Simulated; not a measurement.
## ZrPbO3 in I4/mcm, a phase reached by a soft mode: a soft mode frozen in

Which phase does ZrPbO3 in I4/mcm, a phase reached by a soft mode fall into along its unstable mode, and how much energy does it gain?

Program: an electronic-structure code. Level of theory: DFT LDA, scalar-relativistic, plane waves, PAW; PAW set soft_1. Results are calculated unless marked as measured.

Report form: the programs' logs are mostly left out.

The structure was built from a prototype and need not be the compound's stable phase.

### Step 1. The structure

The structure is tetragonal, space group I4/mcm (No. 140). Conventional cell: a = 5.720 Å, b = 5.720 Å, c = 8.303 Å, α = 90.00°, β = 90.00°, γ = 90.00°. Pb has 4 O at 2.59 Å nearest. Zr has 6 O at 2.08 Å nearest. O has 2 Zr at 2.08 Å and 2 Pb at 2.59 Å nearest. Nearest to O lie 2 Zr at 2.08 Å. Farther neighbours and most contacts between anions are not listed.

### Step 2. Zone-centre response

This phase was reached earlier by freezing in an unstable mode of a structure of higher symmetry and relaxing. Its zone-centre modes can show that it is still unstable.

File input.yaml:

```yaml
crystal:
  lattice:
    - [-2.8601501843, 2.8601501843, 4.1517477486]
    - [2.8601501843, -2.8601501843, 4.1517477486]
    - [2.8601501843, 2.8601501843, -4.1517477486]
  atoms:
    - { symbol: Pb, position: [0.75, 0.25, 0.5] }
    - { symbol: Pb, position: [0.25, 0.75, 0.5] }
    - { symbol: Zr, position: [0.0, 0.0, 0.0] }
    - { symbol: Zr, position: [0.5, 0.5, 0.0] }
    - { symbol: O, position: [0.6919149184, 0.1919149184, 0.8838298368] }
    - { symbol: O, position: [0.3080850816, 0.8080850816, 0.1161701633] }
    - { symbol: O, position: [0.75, 0.75, 0.0] }
    - { symbol: O, position: [0.25, 0.25, 0.0] }
    - { symbol: O, position: [0.1919149184, 0.3080850816, 0.5] }
    - { symbol: O, position: [0.8080850816, 0.6919149184, 0.5] }
kpoints:
  mp_grid: { grid: [8, 8, 8] }
hamiltonian:
  xc: lda
  pseudopotentials: { kind: paw, paw: { folder: soft_1 }, xc_functional: pbe }
scf:
  occupations: { method: fixed }
output:
  eigenvalues: true
phonons:
  method: dfpt
  dielectric: true
  rigid_motions: translations
```

Launch:

```
> dft run input.yaml --threads 4 --pin off --max-ram 16384MiB --backend cpu --events-out ev --progress --plain --runs-dir out
```

Elapsed: 15 min, on 4 threads of Arm Neoverse V1, shared host; peak memory 6.9 GiB; 58 min of CPU time.

Numbers from this step:

* gap on the k-mesh: 2.013 eV
* volume per atom: 13.59 Å³
* sum-rule residual before enforcement: 9.96e-5 eV/Å²
* miss of the charge sum rule: 0.01641 e
* estimated error of the dielectric tensor: 0.02694
* estimated error of the Born charges: 0.02649 e
* point group: 4/mmm
* highest optical mode at the zone centre (no LO-TO term): 798.8 cm⁻¹
* lowest optical zone-centre mode: -100.6 cm⁻¹
* mean high-frequency dielectric constant: 6.727
* largest Born charge (third of the trace): 5.947 e
* top of the zone-centre spectrum with the field: 798.8 cm⁻¹

Without the LO-TO term. Patterns of degenerate modes are one choice out of their space. Modes at Γ, with each element's share of the kinetic energy (negative means imaginary):

| mode | frequency (cm⁻¹) | symmetry | Pb % | Zr % | O % |
| --- | --- | --- | --- | --- | --- |
| 1 | -100.6 | Eg | 17 | 0 | 83 |
| 2 | -100.6 | Eg | 17 | 0 | 83 |
| 3 | -89.9 | A2u | 28 | 5 | 67 |
| 4 | -62.1 | Eu | 27 | 7 | 65 |
| 5 | -62.1 | Eu | 27 | 7 | 65 |
| 6 | 0.0 | acoustic | 60 | 26 | 14 |
| 7 | 0.0 | acoustic | 60 | 26 | 14 |
| 8 | 0.0 | acoustic | 60 | 26 | 14 |
| 9 | 58.4 | B2g | 99 | 0 | 1 |
| 10 | 76.2 | Eg | 81 | 0 | 19 |
| 11 | 76.2 | Eg | 81 | 0 | 19 |
| 12 | 161.0 | Eu | 12 | 53 | 34 |
| 13 | 161.0 | Eu | 12 | 53 | 34 |
| 14 | 166.6 | A2u | 12 | 65 | 23 |
| 15 | 203.3 | Eu | 0 | 19 | 80 |
| 16 | 203.3 | Eu | 0 | 19 | 80 |
| 17 | 236.5 | B1u | 0 | 0 | 100 |
| 18 | 265.5 | A1g | 0 | 0 | 100 |
| 19 | 292.5 | A1u | 0 | 100 | 0 |
| 20 | 298.4 | Eu | 0 | 90 | 9 |
| 21 | 298.4 | Eu | 0 | 90 | 9 |
| 22 | 303.7 | Eg | 1 | 0 | 99 |
| 23 | 303.7 | Eg | 1 | 0 | 99 |
| 24 | 343.5 | B2g | 1 | 0 | 99 |
| 25 | 499.2 | Eu | 0 | 4 | 96 |
| 26 | 499.2 | Eu | 0 | 4 | 96 |
| 27 | 527.1 | A2u | 0 | 4 | 96 |
| 28 | 566.1 | B1g | 0 | 0 | 100 |
| 29 | 569.9 | A2g | 0 | 0 | 100 |
| 30 | 798.8 | A2g | 0 | 0 | 100 |

Displacements in mode 1 (-100.6 cm⁻¹), the largest set to 1:
```
Pb1  0.16  0.12  0.00
Pb2 -0.16 -0.12  0.00
Zr3  0.00  0.00  0.00
Zr4  0.00  0.00  0.00
O5   0.00  0.00 -0.95
O6   0.00  0.00  0.95
O7  -1.00  0.77  0.00
O8   1.00 -0.77  0.00
O9   0.00  0.00 -0.12
O10  0.00  0.00  0.12
```

Displacements in mode 18 (265.5 cm⁻¹), the largest set to 1:
```
Pb1  0.00  0.00  0.00
Pb2  0.00  0.00  0.00
Zr3  0.00  0.00  0.00
Zr4  0.00  0.00  0.00
O5  -1.00 -1.00  0.00
O6   1.00  1.00  0.00
O7   0.00  0.00  0.00
O8   0.00  0.00  0.00
O9   1.00 -1.00  0.00
O10 -1.00  1.00  0.00
```

Before it was imposed, the acoustic sum rule was missed by 1.0e-4 eV/Å² and the charge sum rule by 0.016 e. Small misses are needed for a sound result but don't prove that mesh and cutoff are converged. The lowest optical mode is imaginary, 100.6i cm⁻¹, so the energy falls along it.

### Step 3. The mode frozen in, largest atomic shift 0 Å

The mode followed lies at Γ with frequency 100.6i cm⁻¹ and is 2-fold degenerate, the softest among the wavevectors solved. At small amplitude the distorted cell has space group no. 15 by a symmetry search on the positions. The undistorted cell that holds it gives the zero of energy on the same k mesh.

input.yaml: that of step 2 with these lines changed.

```diff
@@ -22,8 +22,6 @@
 scf:
-  occupations: { method: fixed }
+  occupations: { method: gaussian, width: 0.02 }
 output:
+  forces: true
+  stress: true
   eigenvalues: true
-phonons:
-  method: dfpt
-  dielectric: true
-  rigid_motions: translations
```

Run time: 7.1 s. Hardware: 4 threads; peak memory 0.65 GiB; 27 s of CPU time.

Numbers from this step:

```
pressure                         : -0.006480 GPa
energy from the undistorted cell : 0 meV/atom
```

At this level the gap is 2.01 eV on the k-mesh of the self-consistent run, which can miss the band edges.

### Step 4. The mode frozen in, largest atomic shift 0.22 Å

The atoms are moved along the unstable eigenvector, the largest shift by 0.22 Å, with the cell fixed.

input.yaml, the sections that differ from step 3:

```yaml
crystal:
  lattice:
    - [-2.8601501843, 2.8601501843, 4.1517477486]
    - [2.8601501843, -2.8601501843, 4.1517477486]
    - [2.8601501843, 2.8601501843, -4.1517477486]
  atoms:
    - { symbol: Pb, position: [0.743829259, 0.25, 0.493829259] }
    - { symbol: Pb, position: [0.256170741, 0.75, 0.506170741] }
    - { symbol: Zr, position: [0.0, 0.0, 0.0] }
    - { symbol: Zr, position: [0.5, 0.5, 0.0] }
    - { symbol: O, position: [0.7061151929, 0.2061151929, 0.8838298368] }
    - { symbol: O, position: [0.2938848071, 0.7938848071, 0.1161701633] }
    - { symbol: O, position: [0.7115404811, 0.75, -0.0384595189] }
    - { symbol: O, position: [0.2884595189, 0.25, 0.0384595189] }
    - { symbol: O, position: [0.1777146439, 0.2938848071, 0.5] }
    - { symbol: O, position: [0.8222853561, 0.7061151929, 0.5] }
# kpoints, hamiltonian, scf, output: as in step 3
```

Run time: 18 s. Hardware: 4 threads; peak memory 0.98 GiB; 69 s of CPU time.

This step gave:

| Quantity | Value |
| --- | --- |
| pressure | -0.2669 GPa |
| gap on the k-mesh | 2.146 eV |
| energy from the undistorted cell | -3.352 meV/atom |

The energy, extrapolated to zero smearing, is -3.35 meV/atom against the undistorted cell.

The run ends at a pressure of -0.27 GPa, with forces up to 0.19 eV/Å.

### Step 5. Energy along the mode, all amplitudes (two of the runs are shown above)

An imaginary frequency means negative curvature, so the energy should fall and then rise again as anharmonic terms take over.

Numbers from this step:

- depth at the lowest point sampled: 3.352 meV/atom
- largest atomic shift at that point: 0.22 Å

Energy from the parent against largest atomic shift:

```csv
largest atomic shift (Å),energy from the parent (meV/atom)
0.000,0
0.040,-0.179
0.080,-0.689
0.140,-1.87
0.220,-3.35
0.320,-2.13
0.450,13.8
```

Displacement at unit largest shift by atom:

```
atom  x (Å)  y (Å)  z (Å)  size
 Pb1   0.00  -0.16   0.00  0.16
 Pb2   0.00   0.16   0.00  0.16
 Zr3   0.00   0.00   0.00  0.00
 Zr4   0.00   0.00   0.00  0.00
  O5   0.00   0.00   0.54  0.54
  O6   0.00   0.00  -0.54  0.54
  O7   0.00  -1.00   0.00  1.00
  O8   0.00   1.00   0.00  1.00
  O9   0.00   0.00  -0.54  0.54
 O10   0.00   0.00   0.54  0.54
```

The lowest of the steps tried is at 0.22 Å, 3.35 meV/atom below the parent; the bottom of the well need not coincide with a step.

### Step 6. Relaxation from the frozen mode

Starting from the lowest point found, all atoms and the cell are let go, so that strain and other modes of the same symmetry can join in.

input.yaml: that of step 4 with these lines changed.

```diff
@@ -22,3 +22,3 @@
 scf:
-  occupations: { method: gaussian, width: 0.02 }
+  occupations: { method: fixed }
 output:
@@ -27 +27,6 @@
   eigenvalues: true
+relax:
+  adjacent_minimum: "off"
+  f_tol: 0.002
+  max_steps: 120
+  cell: { stress_tol: 0.03 }
```

Run time: 2.8 min. Hardware: 4 threads; peak memory 1 GiB; 11 min of CPU time.

Relaxation path:

```csv
step,energy less that of the first step (eV),largest force component (eV/Å),pressure (GPa),volume (Å³)
1,0.0000,0.1909,-0.27,135.85
2,-0.0007,0.2513,0.07,135.86
3,-0.0178,0.1029,-0.06,135.90
4,-0.0294,0.0258,0.05,135.94
5,-0.0308,0.0031,-0.09,136.08
6,-0.0311,0.0007,0.02,136.00
7*,-0.0320,0.0007,0.03,136.00
8,-0.0320,0.0003,0.00,136.02
9*,-0.0321,0.0003,0.00,136.02
```

Relaxation steps marked * repeat the geometry before them on a plane-wave basis chosen anew for their cell, so energy and pressure can jump there.

Forces are held to the 4 operations that the run works with; a distortion that breaks them can't arise in this run.

```
     cell as run  before   after  change
           a (Å)   5.796   5.806  +0.2 %
           b (Å)   5.796   5.762  -0.6 %
           c (Å)   5.796   5.806  +0.2 %
           α (°)  120.87  120.65  -0.2 %
           β (°)  120.87  120.37  -0.4 %
           γ (°)   88.51   89.33  +0.9 %
volume (Å³/atom)   13.59   13.60  +0.1 %
```

The atoms that moved most (Å, as changes of fractional coordinates times the final cell):

| atom | dx | dy | dz | length |
| --- | --- | --- | --- | --- |
| O10 | 0.059 | -0.061 | 0.078 | 0.115 |
| O5 | 0.059 | 0.061 | 0.078 | 0.115 |
| O6 | -0.059 | -0.061 | -0.078 | 0.115 |
| O9 | -0.059 | 0.061 | -0.078 | 0.115 |
| O7 | 0.000 | -0.105 | 0.000 | 0.105 |
| O8 | 0.000 | 0.105 | 0.000 | 0.105 |
| Pb1 | 0.000 | -0.022 | 0.000 | 0.022 |
| Pb2 | 0.000 | 0.022 | 0.000 | 0.022 |

Numbers from this step:

* pressure: -0.002126 GPa
* gap on the k-mesh: 2.396 eV
* volume per atom: 13.60 Å³

The distorted start has space group C2/c; the relaxation ends in C2/c.

### Step 7. The new phase in its own primitive cell

The relaxed structure is symmetrised, reduced to its primitive cell and relaxed tightly, as its phonons need.

File input.yaml:

```yaml
crystal:
  lattice:
    - [4.9866361809, -2.886867273, 0.0]
    - [4.9866361809, 2.886867273, 0.0]
    - [-3.2374437189, 0.0, 4.7241637679]
  atoms:
    - { symbol: Pb, position: [0.7600287795, 0.2399712205, 0.75] }
    - { symbol: Pb, position: [0.2399712205, 0.7600287795, 0.25] }
    - { symbol: Zr, position: [0.0, 0.5, 0.5] }
    - { symbol: Zr, position: [0.5, 0.0, 0.0] }
    - { symbol: O, position: [0.3212419549, 0.226142705, 0.3213289013] }
    - { symbol: O, position: [0.6787580451, 0.773857295, 0.6786710987] }
    - { symbol: O, position: [0.8066607245, 0.1933392755, 0.25] }
    - { symbol: O, position: [0.1933392755, 0.8066607245, 0.75] }
    - { symbol: O, position: [0.773857295, 0.6787580451, 0.1786710987] }
    - { symbol: O, position: [0.226142705, 0.3212419549, 0.8213289013] }
kpoints:
  mp_grid: { grid: [6, 6, 6] }
hamiltonian:
  xc: lda
  pseudopotentials: { kind: paw, paw: { folder: soft_1 }, xc_functional: pbe }
scf:
  occupations: { method: fixed }
output:
  forces: true
  stress: true
  eigenvalues: true
relax:
  adjacent_minimum: "off"
  f_tol: 0.001
  max_steps: 60
  cell: { stress_tol: 0.01 }
```

Elapsed: 20 s, on 4 threads; peak memory 0.71 GiB.

Little changed from the start: no atom moved by 0.005 Å and no cell edge by 0.1 %.

This step gave:

```yaml
pressure: -0.002036 GPa
direct_gap_on_mesh: 2.503 eV
```

The largest force component left is 0.39 meV/Å and the pressure is -0.002 GPa, within the tolerances set. The cell now holds 13.60 Å³/atom.

### Step 8. Modes of the new phase

A relaxed structure may still be a saddle point, so its zone-centre modes are computed. The response to a homogeneous field gives the Born charges and the dielectric tensor.

input.yaml: that of step 7 with these lines changed.

```diff
@@ -24,9 +24,6 @@
 output:
-  forces: true
-  stress: true
   eigenvalues: true
-relax:
-  adjacent_minimum: "off"
-  f_tol: 0.001
-  max_steps: 60
-  cell: { stress_tol: 0.01 }
+phonons:
+  method: dfpt
+  dielectric: true
+  rigid_motions: translations
```

Elapsed: 9.1 min, on 4 threads; peak memory 3.4 GiB.

This step gave:

```yaml
sum_rule_residual_before_enforcement: 1.05e-4 eV/Å²
miss_of_the_charge_sum_rule: 0.02288 e
estimated_error_of_the_dielectric_tensor: 0.02353
estimated_error_of_the_born_charges: 0.02924 e
point_group: 2/m
highest_optical_mode_at_the_zone_centre_no_lo_to_term: 789.2 cm⁻¹
lowest_optical_zone_centre_mode: -79.17 cm⁻¹
mean_high_frequency_dielectric_constant: 6.639
largest_born_charge_third_of_the_trace: 5.983 e
top_of_the_zone_centre_spectrum_with_the_field: 789.2 cm⁻¹
```

Without the LO-TO term. Patterns of degenerate modes are one choice out of their space. The modes at Γ (shares of kinetic energy by element, %) (negative means imaginary):

```
mode  frequency (cm⁻¹)  symmetry  Pb %  Zr %  O %
   1             -79.2        Bu    29     7   64
   2             -63.4        Bg    37     0   63
   3               0.0  acoustic    60    26   14
   4               0.0  acoustic    60    26   14
   5               0.0  acoustic    60    26   14
   6              22.3        Bu    29    10   60
   7              35.9        Bg    97     0    3
   8              61.0        Ag    80     0   20
   9              80.2        Au    33    18   48
  10             105.9        Bg    63     0   37
  11             128.7        Ag    20     0   80
  12             164.2        Bu    11    52   37
  13             167.7        Au     6    21   73
  14             172.0        Bu    10    60   30
  15             181.8        Au     0    35   64
  16             193.6        Bu     0    19   81
  17             265.8        Ag     0     0  100
  18             271.5        Au     0    69   31
  19             288.2        Bg     2     0   98
  20             293.3        Au     1    85   14
  21             297.1        Bu     0    92    7
  22             306.3        Au     0    42   58
  23             323.0        Ag     1     0   99
  24             339.9        Bg     1     0   99
  25             480.6        Bu     0     4   96
  26             498.5        Au     0     3   97
  27             515.3        Bu     0     3   97
  28             559.0        Ag     0     0  100
  29             561.4        Bg     0     0  100
  30             789.2        Bg     0     0  100
```

Optical modes at the zone centre, without and with the macroscopic field of the longitudinal modes; each column is sorted by frequency, so a row need not hold one and the same mode. Modes with and without the field, by row:

```csv
rank among optical modes,no field (cm⁻¹),"q along (1, 0, 0) (cm⁻¹)","q along (0, 1, 0) (cm⁻¹)","q along (0, 0, 1) (cm⁻¹)"
1,-79.2,-63.4,-79.2,-78.9
2,-63.4,15,-63.4,-63.4
3,22.3,35.9,22.3,35.9
4,35.9,61,35.9,61
5,61,80.2,61,80.2
6,80.2,102.9,105.9,105.9
7,105.9,105.9,112.1,108.1
8,128.7,128.7,128.7,128.7
9,164.2,166.2,164.2,167.7
10,167.7,167.7,168.6,168.6
11,172,181.8,172,178.3
12,181.8,193.5,193.6,181.8
13,193.6,265.8,265.8,265.8
14,265.8,271.5,270.6,271.5
15,271.5,288.2,283.1,280.5
16,288.2,293.3,288.2,288.2
17,293.3,296.9,297.1,293.3
18,297.1,306.3,303.2,306.3
19,306.3,323,323,323
20,323,329,339.9,339.9
21,339.9,339.9,378.4,377.9
22,480.6,498.5,480.6,489.4
23,498.5,506.5,515.3,498.5
24,515.3,559,559,559
25,559,561.4,561.4,561.4
26,561.4,642.2,654.6,657.9
27,789.2,789.2,789.2,789.2
```

Born charge (rows field, columns displacement) (e), principal values of the symmetric part by kind of site:

```csv
atom,atoms with these values,low,middle,high,mean
Pb1,2,3.31,3.61,4.02,3.65
Zr3,2,5.64,6.00,6.30,5.98
O5,4,-4.60,-2.73,-2.28,-3.21
O7,2,-4.63,-2.66,-2.37,-3.22
```

In full for Zr3:

```
5.73 0.14 0.02
0.27 6.16 0.21
0.02 0.04 6.07
```

High-frequency dielectric tensor:

```
6.55 0.00 0.07
0.00 6.66 0.00
0.07 0.00 6.70
```

Transverse modes; imaginary modes are left out. Lines of the infrared spectrum (strongest = 100):

| position (cm⁻¹) | label | relative intensity |
| --- | --- | --- |
| 22 | Bu | 61 |
| 36 | Bg | 0.0 |
| 61 | Ag | 0.0 |
| 80 | Au | 40 |
| 106 | Bg | 0.0 |
| 129 | Ag | 0.0 |
| 164 | Bu | 35 |
| 168 | Au | 6.5 |
| 172 | Bu | 56 |
| 182 | Au | 100 |
| 194 | Bu | 54 |
| 266 | Ag | 0.0 |
| 272 | Au | 0.6 |
| 288 | Bg | 0.0 |
| 293 | Au | 7.8 |
| 297 | Bu | 14 |
| 306 | Au | 4.4 |
| 323 | Ag | 0.0 |
| 340 | Bg | 0.0 |
| 481 | Bu | 78 |
| 498 | Au | 72 |
| 515 | Bu | 74 |
| 559 | Ag | 0.0 |
| 561 | Bg | 0.0 |
| 789 | Bg | 0.0 |

Before it was imposed, the acoustic sum rule was missed by 1.0e-4 eV/Å² and the charge sum rule by 0.023 e. Small misses are needed for a sound result but don't prove that mesh and cutoff are converged. The lowest optical mode is imaginary, 79.2i cm⁻¹, so the energy falls along it.

### Step 9. Summary of results

| Property | Result |
| --- | --- |
| unstable mode of the parent | q = (0, 0, 0), 101i cm⁻¹ |
| depth at the lowest point sampled | 3.35 meV/atom |
| largest atomic shift at that point | 0.22 Å |
| space group reached (within 0.01 Å) | C2/c |
| energy gained over the parent (first relaxation, on the mesh of the frozen mode) | 6.56 meV/atom |
| volume per atom, phase reached | 13.6 Å³ |
| gap on the k-mesh, phase reached | 2.40 eV |
| lowest optical zone-centre mode, phase reached | -79.2 cm⁻¹ |
| highest optical mode at the zone centre (no LO-TO term), phase reached | 789 cm⁻¹ |

What this shows: Along this mode the structure falls into C2/c, 6.56 meV/atom below the parent. At the parent's cell the well is 3.352 meV/atom deep on the steps tried, with its lowest point at a shift of 0.22 Å. Relaxing atoms and cell changes the gain by +3.21 meV/atom against the lowest step (energies at zero smearing). The new phase still has an imaginary mode at the zone centre of its cell, so it is a saddle point on the way to a lower structure. Of the 2 patterns followed to their end from this parent, this one ends 3.25 meV/atom above the lowest, Imma. Each path keeps the symmetry of its pattern, so a lower phase may lie along a pattern not tried. Spin-orbit coupling is left out, which can matter for the heavy elements here. The PAW files were made for PBE and serve the other functionals too. The starting cell was built on a prototype and not taken from a measurement, so the phase need not exist.

[Logs are printed without paths, hosts, clocks, repeated set-up lines and the standing remarks that a program may print on its own settings, such as how far it seeks lower states.]

[Hosts, paths, dates, database ids (printed as entryN), source tags and the programs' standing remarks are cut or masked in the printed files.]
